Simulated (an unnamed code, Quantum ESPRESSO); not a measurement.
# Nb(110), 4 layers, one monolayer of N on longbridge sites against a metal electrode, part 2 of 6

How does the Fermi level of Nb(110), 4 layers, one monolayer of N on longbridge sites move as charge is added against a counter-electrode?

Quantum ESPRESSO 7.5; plane-wave DFT, PBE, GBRV ultrasoft pseudopotentials; geometry by the unnamed code with PAW datasets.

So far. Step 2 (Relaxation with the unnamed code): The relaxation lowers the energy by 445 meV an atom. Held were the atoms numbered 1 and 2; the forces quoted are those on the free ones.

## Step 3: Ground state: charge -0.0231 e

ESM with bc3 puts vacuum below and a metal electrode at the cell's upper end, z = c/2, which holds the counter charge and sets the zero of potential. tot_charge counts missing electrons, so a negative value adds electrons. The energies and forces that the log prints for charged cells are not used here.

Level of this step: plane-wave DFT, PBE, GBRV ultrasoft pseudopotentials (Quantum ESPRESSO 7.5).

File q0.in:

```
&control
  prefix = 'q0'
  outdir = './out'
  pseudo_dir = './pseudo'
  calculation = 'scf'
  tprnfor = .true.
/
&system
  ibrav = 0
  nat = 5
  ntyp = 2
  ecutwfc = 40
  ecutrho = 200
  occupations = 'smearing'
  smearing = 'mv'
  degauss = 0.02
  assume_isolated = 'esm'
  esm_bc = 'bc3'
  tot_charge = -0.0231
/
&electrons
  conv_thr = 1e-08
  mixing_beta = 0.4
  electron_maxstep = 120
  mixing_mode = 'local-TF'
/
ATOMIC_SPECIES
  Nb  92.9064  nb_pbe_v1.uspp.F.UPF
  N   14.0070  n_pbe_v1.2.uspp.F.UPF
CELL_PARAMETERS angstrom
  2.33345237790000 -1.65000000000000 0.00000000000000
  2.33345237790000 1.65000000000000 0.00000000000000
  0.00000000000000 0.00000000000000 25.00035713370000
ATOMIC_POSITIONS crystal
  Nb  0.000000000000 0.000000000000 -0.036299549371
  Nb  0.500000000000 0.500000000000 0.057037212429
  Nb  0.000000000000 0.000000000000 0.149662488472
  Nb  0.500000000000 0.500000000000 0.250285912068
  N   0.000000000000 0.000000000000 0.289359934315
K_POINTS automatic
  10 10 1 0 0 0
```

The run is started by

```console
$ OMP_NUM_THREADS=1 mpirun -n 2 pw.x -nk 2 -in q0.in > q0.out
```

The log of the run:

```text
Program PWSCF v.7.5 starts
[citation notice left out]

     Parallel version (MPI & OpenMP), running on       2 processor cores
     Number of MPI processes:                 2
     Threads/MPI process:                     1

     MPI processes distributed on     1 nodes
[...]
Current dimensions of program PWSCF are:
     Max number of different atomic species (ntypx) = 10
     Max number of k-points (npk) =  40000
     Max angular momentum in pseudopotentials (lmaxx) =  4
     Message from routine setup:
     using ibrav=0 with symmetry is DISCOURAGED, use correct ibrav instead

     K-points division:     npool     =       2
     Subspace diagonalization in iterative solution of the eigenvalue problem:
     a serial algorithm will be used

     G-vector sticks info
     --------------------
     sticks:   dense  smooth     PW     G-vecs:    dense   smooth      PW
     Sum         437     345    117                61977    44403    8301

     Using Slab Decomposition

     bravais-lattice index     =            0
     lattice parameter (alat)  =       5.4006  a.u.
     unit-cell volume          =    1299.1392 (a.u.)^3
     number of atoms/cell      =            5
     number of atomic types    =            2
     number of electrons       =        57.02
     number of Kohn-Sham states=           34
     kinetic-energy cutoff     =      40.0000  Ry
     charge density cutoff     =     200.0000  Ry
     scf convergence threshold =      1.0E-08
     mixing beta               =       0.4000
     number of iterations used =            8  local-TF  mixing
     Exchange-correlation= SLA  PW   PBE  PBE
                           (   1   4   3   4   0   0   0)

     Effective Screening Medium Method
     =================================
     Boundary Conditions: Vacuum-Slab-Metal
     total charge in unit cell        =  -0.0231
     grid points for fit at edges     =        4

     celldm(1)=   5.400618  celldm(2)=   0.000000  celldm(3)=   0.000000
     celldm(4)=   0.000000  celldm(5)=   0.000000  celldm(6)=   0.000000

     crystal axes: (cart. coord. in units of alat)
               a(1) = (   0.816497  -0.577350   0.000000 )
               a(2) = (   0.816497   0.577350   0.000000 )
               a(3) = (   0.000000   0.000000   8.747856 )

     reciprocal axes: (cart. coord. in units 2 pi/alat)
               b(1) = (  0.612372 -0.866025  0.000000 )
               b(2) = (  0.612372  0.866025 -0.000000 )
               b(3) = ( -0.000000  0.000000  0.114314 )

     PseudoPot. # 1 for Nb read from file:
     ./pseudo/nb_pbe_v1.uspp.F.UPF
     Pseudo is Ultrasoft + core correction, Zval = 13.0
     Generated by new atomic code, or converted to UPF format
     Using radial grid of  887 points,  6 beta functions with:
                l(1) =   0
                l(2) =   0
                l(3) =   1
                l(4) =   1
                l(5) =   2
                l(6) =   2
     Q(r) pseudized with  6 coefficients,  rinner =    1.000   1.000   1.000
                                                       1.000   1.000

     PseudoPot. # 2 for N  read from file:
     ./pseudo/n_pbe_v1.2.uspp.F.UPF
     Pseudo is Ultrasoft + core correction, Zval =  5.0
     Generated by new atomic code, or converted to UPF format
     Using radial grid of  729 points,  4 beta functions with:
                l(1) =   0
                l(2) =   0
                l(3) =   1
                l(4) =   1
     Q(r) pseudized with  8 coefficients,  rinner =    0.900   0.900   0.900

     atomic species   valence    mass     pseudopotential
     Nb               13.00    92.90640     Nb( 1.00)
     N                 5.00    14.00700     N ( 1.00)

      4 Sym. Ops. (no inversion) found

   Cartesian axes

     site n.     atom                  positions (alat units)
         1        Nb     tau(   1) = (   0.0000000   0.0000000  -0.3175432  )
         2        Nb     tau(   2) = (   0.8164966   0.0000000   0.4989533  )
         3        Nb     tau(   3) = (   0.0000000   0.0000000   1.3092259  )
         4        Nb     tau(   4) = (   0.8164966   0.0000000   2.1894652  )
         5        N      tau(   5) = (   0.0000000   0.0000000   2.5312791  )

     number of k points=    31  Marzari-Vanderbilt smearing, width (Ry)=  0.0200
                       cart. coord. in units 2pi/alat
        k(    1) = (   0.0000000   0.0000000   0.0000000), wk =   0.0200000
        k(    2) = (   0.0612372   0.0866025   0.0000000), wk =   0.0800000
        k(    3) = (   0.1224745   0.1732051   0.0000000), wk =   0.0800000
        k(    4) = (   0.1837117   0.2598076   0.0000000), wk =   0.0800000
        k(    5) = (   0.2449490   0.3464102   0.0000000), wk =   0.0800000
        k(    6) = (  -0.3061862  -0.4330127   0.0000000), wk =   0.0400000
        k(    7) = (   0.1224745   0.0000000   0.0000000), wk =   0.0400000
        k(    8) = (   0.1837117   0.0866025   0.0000000), wk =   0.0800000
        k(    9) = (   0.2449490   0.1732051   0.0000000), wk =   0.0800000
        k(   10) = (   0.3061862   0.2598076   0.0000000), wk =   0.0800000
[...]
k(   31) = (  -0.6123724   0.0000000   0.0000000), wk =   0.0200000

     Dense  grid:    61977 G-vectors     FFT dimensions: (  25,  25, 216)

     Smooth grid:    44403 G-vectors     FFT dimensions: (  24,  24, 192)

     Initial potential from superposition of free atoms

     starting charge      56.9891, renormalised to      57.0231

     negative rho (up, down):  3.422E-03 0.000E+00
     Starting wfcs are   56 randomized atomic wfcs

     Self-consistent Calculation

     iteration #  1     ecut=    40.00 Ry     beta= 0.40
     Davidson diagonalization with overlap
     ethr =  1.00E-02,  avg # of iterations =  1.3

     negative rho (up, down):  2.605E-03 0.000E+00

     total energy              =    -491.65813311 Ry
     estimated scf accuracy    <      13.74970214 Ry

     iteration #  2     ecut=    40.00 Ry     beta= 0.40
[...]
negative rho (up, down):  2.972E-03 0.000E+00

[...]
total energy              =    -491.57330777 Ry
     estimated scf accuracy    <       2.23446695 Ry

     iteration #  3     ecut=    40.00 Ry     beta= 0.40
[...]
negative rho (up, down):  3.543E-03 0.000E+00

[...]
c_bands:  1 eigenvalues not converged
     c_bands:  1 eigenvalues not converged
     c_bands:  2 eigenvalues not converged
     c_bands:  2 eigenvalues not converged
     c_bands:  1 eigenvalues not converged
     c_bands:  1 eigenvalues not converged
     c_bands:  1 eigenvalues not converged
     c_bands:  1 eigenvalues not converged
     c_bands:  1 eigenvalues not converged
     c_bands:  1 eigenvalues not converged
[...]
negative rho (up, down):  6.196E-04 0.000E+00

[...]
total energy              =    -491.81058252 Ry
     estimated scf accuracy    <       0.00208053 Ry

     iteration # 12     ecut=    40.00 Ry     beta= 0.40
[...]
c_bands:  1 eigenvalues not converged
     c_bands:  2 eigenvalues not converged
     c_bands:  1 eigenvalues not converged
     c_bands:  2 eigenvalues not converged
     c_bands:  1 eigenvalues not converged
[...]
negative rho (up, down):  6.359E-04 0.000E+00

[...]
total energy              =    -491.81257847 Ry
     estimated scf accuracy    <       0.00175633 Ry

     iteration # 13     ecut=    40.00 Ry     beta= 0.40
[...]
c_bands:  2 eigenvalues not converged
[...]
negative rho (up, down):  8.976E-04 0.000E+00

[...]
total energy              =    -491.81308167 Ry
     estimated scf accuracy    <       0.00072890 Ry

     iteration # 14     ecut=    40.00 Ry     beta= 0.40
[...]
c_bands:  1 eigenvalues not converged
     c_bands:  1 eigenvalues not converged
     c_bands:  2 eigenvalues not converged
     c_bands:  1 eigenvalues not converged
[...]
negative rho (up, down):  1.656E-03 0.000E+00

[...]
total energy              =    -491.81352434 Ry
     estimated scf accuracy    <       0.00102070 Ry

[...]
iteration # 27     ecut=    40.00 Ry     beta= 0.40
[...]
negative rho (up, down):  3.777E-03 0.000E+00

[...]
total energy              =    -491.81078883 Ry
     estimated scf accuracy    <       0.00000180 Ry

     iteration # 28     ecut=    40.00 Ry     beta= 0.40
[...]
negative rho (up, down):  3.808E-03 0.000E+00

[...]
total energy              =    -491.81074283 Ry
     estimated scf accuracy    <       0.00000037 Ry

     iteration # 29     ecut=    40.00 Ry     beta= 0.40
[...]
negative rho (up, down):  3.810E-03 0.000E+00

[...]
total energy              =    -491.81074215 Ry
     estimated scf accuracy    <       0.00000014 Ry

     iteration # 30     ecut=    40.00 Ry     beta= 0.40
[...]
c_bands:  1 eigenvalues not converged
[...]
negative rho (up, down):  3.808E-03 0.000E+00

[...]
total energy              =    -491.81075048 Ry
     estimated scf accuracy    <       0.00000005 Ry

     iteration # 31     ecut=    40.00 Ry     beta= 0.40
[...]
negative rho (up, down):  3.809E-03 0.000E+00

[...]
total energy              =    -491.81073958 Ry
     estimated scf accuracy    <       0.00000003 Ry

     iteration # 32     ecut=    40.00 Ry     beta= 0.40
[...]
negative rho (up, down):  3.813E-03 0.000E+00

[...]
total energy              =    -491.81073240 Ry
     estimated scf accuracy    <       0.00000002 Ry

     iteration # 33     ecut=    40.00 Ry     beta= 0.40
[...]
negative rho (up, down):  3.813E-03 0.000E+00

[...]
total energy              =    -491.81073543 Ry
     estimated scf accuracy    <       0.00000001 Ry

     iteration # 34     ecut=    40.00 Ry     beta= 0.40
[...]
negative rho (up, down):  3.822E-03 0.000E+00

[...]
End of self-consistent calculation

          k = 0.0000 0.0000 0.0000 (  5621 PWs)   bands (ev):

   -58.9284 -58.3898 -58.2525 -58.0743 -35.1639 -34.8177 -34.7372 -34.4151
   -34.4123 -34.0378 -33.8854 -33.8310 -33.7502 -33.6432 -33.6277 -33.5455
   -18.4020  -9.2783  -8.9004  -8.0616  -7.4833  -7.3607  -5.7492  -5.2601
    -5.1045  -4.6258  -4.6147  -4.1264  -3.8325  -3.7790  -3.5221  -2.9166
    -2.4872  -1.2114

          k = 0.0612 0.0866 0.0000 (  5604 PWs)   bands (ev):

   -58.9153 -58.3768 -58.2394 -58.0657 -35.1414 -34.8385 -34.7781 -34.4624
   -34.4204 -34.0862 -33.9743 -33.7984 -33.7942 -33.7097 -33.6645 -33.5842
   -18.2610  -9.0680  -8.7030  -7.8632  -7.3313  -7.1763  -6.3993  -5.2635
    -5.0177  -4.6689  -4.3026  -4.1966  -3.8455  -3.5437  -3.2619  -2.9887
    -2.7577  -1.3452

          k = 0.1225 0.1732 0.0000 (  5571 PWs)   bands (ev):

   -58.8807 -58.3425 -58.2042 -58.0436 -35.1163 -35.0526 -34.7349 -34.5348
   -34.4731 -34.2598 -34.1581 -33.9185 -33.8604 -33.7974 -33.7138 -33.6130
   -17.9087  -8.7684  -8.0518  -7.6849  -7.3055  -6.9162  -6.5120  -5.2280
    -4.9120  -4.6073  -4.4609  -4.2345  -3.8591  -3.8020  -2.8311  -2.6836
    -2.3111  -1.5611

          k = 0.1837 0.2598 0.0000 (  5544 PWs)   bands (ev):

   -58.8375 -58.2999 -58.1591 -58.0174 -35.4289 -35.0107 -34.7207 -34.6281
   -34.5837 -34.4692 -34.3668 -34.0738 -33.9382 -33.8362 -33.7127 -33.6253
   -17.5075  -8.9862  -7.8819  -7.2534  -6.9838  -6.6960  -6.2212  -5.3050
    -5.0041  -4.8262  -4.5369  -4.2180  -3.7878  -3.7132  -2.3826  -1.9356
    -1.7055  -1.1768

          k = 0.2449 0.3464 0.0000 (  5553 PWs)   bands (ev):

   -58.8023 -58.2652 -58.1208 -57.9975 -35.6969 -34.9865 -34.8566 -34.7714
   -34.6456 -34.6138 -34.3815 -34.1301 -34.0199 -33.8545 -33.7086 -33.6316
   -17.2122  -9.4612  -7.6057  -7.1054  -6.9134  -6.3484  -6.0823  -5.4879
    -5.2679  -5.1958  -4.6678  -3.8074  -3.5801  -2.7129  -2.4520  -1.6907
    -1.0917  -0.8715

          k =-0.3062-0.4330 0.0000 (  5562 PWs)   bands (ev):

   -58.7887 -58.2518 -58.1056 -57.9903 -35.7978 -35.0026 -34.9167 -34.8444
   -34.6940 -34.6282 -34.3441 -34.1323 -34.0732 -33.8594 -33.7075 -33.6334
   -17.1067  -9.6483  -7.2969  -7.2091  -7.0650  -6.4345  -5.6599  -5.6050
    -5.3549  -5.3430  -4.7504  -3.5739  -3.3694  -2.8629  -1.8774  -1.7133
    -0.9236  -0.9169

[...]
the Fermi energy is    -3.7697 ev

!    total energy              =    -491.81072672 Ry
     estimated scf accuracy    <          3.6E-09 Ry
     smearing contrib. (-TS)   =       0.00064125 Ry
     internal energy E=F+TS    =    -491.81136798 Ry

     The total energy is F=E-TS. E is the sum of the following terms:
     one-electron contribution =  -43841.53792368 Ry
     hartree contribution      =   21907.58135146 Ry
     xc contribution           =     -78.99182863 Ry
     ewald contribution        =   21521.13703288 Ry

     convergence has been achieved in  34 iterations

     negative rho (up, down):  3.822E-03 0.000E+00

     Forces acting on atoms (cartesian axes, Ry/au):

     atom    1 type  1   force =     0.00000000    0.00000000    0.00974035
     atom    2 type  1   force =     0.00000000    0.00000000   -0.00925098
     atom    3 type  1   force =     0.00000000    0.00000000    0.00000997
     atom    4 type  1   force =     0.00000000    0.00000000   -0.00305276
     atom    5 type  2   force =     0.00000000    0.00000000    0.00238181

     Total force =     0.013980     Total SCF correction =     0.000216

[...]
=------------------------------------------------------------------------------=
   JOB DONE.
=------------------------------------------------------------------------------=
[...]
```

Hardware: 2 MPI ranks of Arm Neoverse N1, shared host.

Numbers from this step:

* Fermi energy: -3.770 eV
* vacuum line at the lower end of the cell, over the Fermi level: 4.642 eV
* slope of the potential above: -0.5429 eV/Å
* vacuum line at the upper end of the cell, over the Fermi level: 3.769 eV

The potential energy, planar mean oscillates, so the rows of the table below give means over windows of 2.43 Å about each position, cut where the curve ends. Its maxima inside the range that stand out by 2 % of the span (Å: eV): 0.2: -1.16, 2.5: -1.29, 5.0: -0.252, 8.8: 5.60. Its minima: -0.9: -31.2, 1.4: -31.0, 3.7: -31.0, 6.2: -32.2.

Electrostatic potential energy of an electron; zero at the Fermi level. The potential energy, planar mean by z; means over each step:

```tsv
z (Å)	potential energy, planar mean (eV)
-11.29	4.64
-8.86	4.64
-6.43	4.64
-4.00	4.46
-1.57	-11.5
0.86	-13.7
3.29	-13.6
5.72	-14.2
8.15	0.211
10.58	4.81
```

The run needed 34 iterations to bring the estimated error under 1e-08 Ry.

Inside the slab this potential holds the local part of the pseudopotentials, which can be repulsive at the nuclei; only its value in the vacuum has a meaning of its own.

Gauss's law asks for a slope of 180.95 q/A = -0.543 eV/Å in the gap; the run gives -0.543.

## Step 4: SCF with pw.x: charge -0.0116 e

The charge is stepped; where the run before has converged, its density is the start.

q1.in is the input of step 3 with these lines changed:

```diff
@@ -1,3 +1,3 @@
 &control
-  prefix = 'q0'
+  prefix = 'q1'
   outdir = './out'
@@ -18,3 +18,3 @@
   esm_bc = 'bc3'
-  tot_charge = -0.0231
+  tot_charge = -0.0116
 /
@@ -25,2 +25,3 @@
   mixing_mode = 'local-TF'
+  startingpot = 'file'
 /
```

The run is started by

```console
$ cp -r out/q0.save out/q1.save
$ OMP_NUM_THREADS=1 mpirun -n 2 pw.x -nk 2 -in q1.in > q1.out
```

The log of the run:

```text
[banner, memory and clock lines left out]
Program PWSCF v.7.5 starts
[...]
Message from routine setup:
[...]
number of electrons       =        57.01
     number of Kohn-Sham states=           34
     kinetic-energy cutoff     =      40.0000  Ry
     charge density cutoff     =     200.0000  Ry
[...]
number of k points=    31  Marzari-Vanderbilt smearing, width (Ry)=  0.0200
[...]
Dense  grid:    61977 G-vectors     FFT dimensions: (  25,  25, 216)
[...]
The initial density is read from file :
[...]
negative rho (up, down):  3.821E-03 0.000E+00
     Starting wfcs are   56 randomized atomic wfcs
[...]
negative rho (up, down):  3.886E-03 0.000E+00
[...]
estimated scf accuracy    <       1.45896259 Ry
[...]
negative rho (up, down):  3.949E-03 0.000E+00
[...]
estimated scf accuracy    <       0.18225430 Ry
[...]
negative rho (up, down):  3.646E-03 0.000E+00
[...]
estimated scf accuracy    <       0.01042006 Ry
[...]
negative rho (up, down):  3.600E-03 0.000E+00
[...]
estimated scf accuracy    <       0.01126734 Ry
[...]
negative rho (up, down):  3.217E-03 0.000E+00
[...]
estimated scf accuracy    <       0.00424554 Ry
[...]
negative rho (up, down):  2.898E-03 0.000E+00
[...]
estimated scf accuracy    <       0.00173415 Ry
[...]
negative rho (up, down):  2.620E-03 0.000E+00
[...]
estimated scf accuracy    <       0.00387002 Ry
[...]
negative rho (up, down):  2.486E-03 0.000E+00
[...]
estimated scf accuracy    <       0.00030646 Ry
[...]
negative rho (up, down):  2.541E-03 0.000E+00
[...]
estimated scf accuracy    <       0.00022461 Ry
[...]
negative rho (up, down):  2.729E-03 0.000E+00
[...]
estimated scf accuracy    <       0.00010613 Ry
[...]
negative rho (up, down):  2.742E-03 0.000E+00
[...]
estimated scf accuracy    <       0.00035879 Ry
[...]
negative rho (up, down):  2.957E-03 0.000E+00
[...]
estimated scf accuracy    <       0.00035195 Ry
[...]
negative rho (up, down):  2.940E-03 0.000E+00
[...]
estimated scf accuracy    <       0.00030625 Ry
[...]
negative rho (up, down):  3.104E-03 0.000E+00
[...]
estimated scf accuracy    <       0.00017470 Ry
[...]
negative rho (up, down):  3.221E-03 0.000E+00
[...]
estimated scf accuracy    <       0.00004764 Ry
[...]
negative rho (up, down):  3.515E-03 0.000E+00
[...]
estimated scf accuracy    <       0.00005636 Ry
[...]
negative rho (up, down):  3.561E-03 0.000E+00
[...]
estimated scf accuracy    <       0.00011212 Ry
[...]
negative rho (up, down):  3.564E-03 0.000E+00
[...]
estimated scf accuracy    <       0.00008540 Ry
[...]
negative rho (up, down):  3.668E-03 0.000E+00
[...]
estimated scf accuracy    <       0.00003414 Ry
[...]
negative rho (up, down):  3.775E-03 0.000E+00
[...]
estimated scf accuracy    <       0.00000859 Ry
[...]
negative rho (up, down):  3.829E-03 0.000E+00
[...]
estimated scf accuracy    <       0.00000690 Ry
[...]
negative rho (up, down):  3.856E-03 0.000E+00
[...]
estimated scf accuracy    <       0.00000401 Ry
[...]
negative rho (up, down):  3.850E-03 0.000E+00
[...]
estimated scf accuracy    <       0.00000062 Ry
[...]
negative rho (up, down):  3.860E-03 0.000E+00
[...]
estimated scf accuracy    <       0.00000022 Ry
[...]
negative rho (up, down):  3.846E-03 0.000E+00
[...]
estimated scf accuracy    <       0.00000004 Ry
[...]
negative rho (up, down):  3.856E-03 0.000E+00
[...]
estimated scf accuracy    <       0.00000006 Ry
[...]
negative rho (up, down):  3.855E-03 0.000E+00
[...]
estimated scf accuracy    <       0.00000002 Ry
[...]
negative rho (up, down):  3.854E-03 0.000E+00
[...]
estimated scf accuracy    <       0.00000004 Ry
[...]
negative rho (up, down):  3.855E-03 0.000E+00
[...]
the Fermi energy is    -4.9911 ev
!    total energy              =    -491.80700763 Ry
     estimated scf accuracy    <          2.3E-09 Ry
     smearing contrib. (-TS)   =       0.00060794 Ry
     internal energy E=F+TS    =    -491.80761557 Ry
[...]
one-electron contribution =  -43836.43375423 Ry
     hartree contribution      =   21902.47314500 Ry
     xc contribution           =     -78.98403922 Ry
     ewald contribution        =   21521.13703288 Ry
     convergence has been achieved in  29 iterations
     negative rho (up, down):  3.855E-03 0.000E+00
[...]
Total force =     0.013415     Total SCF correction =     0.000303
[...]
```

Numbers from this step:

```
Fermi energy                                                   : -4.991 eV
slope of the potential above                                   : -0.2726 eV/Å
vacuum line at the upper end of the cell, over the Fermi level : 4.991 eV
```

The electrode's potential over the Fermi level goes from 3.769 to 4.991 eV, the far face's from 4.642 to 4.642 eV.

[end of part 2 of 6]

[Logs are printed without paths, hosts, clocks, repeated set-up lines and the standing remarks that a program may print on its own settings, such as how far it seeks lower states.]

[Hosts, paths, dates, database ids (printed as entryN), source tags and the programs' standing remarks are cut or masked in the printed files.]

[Maps of the electrostatic potential energy from the unnamed code leave out the sawtooth potential of an applied field or a dipole correction, so their vacuum need not be flat; planar profiles and work functions include it.]
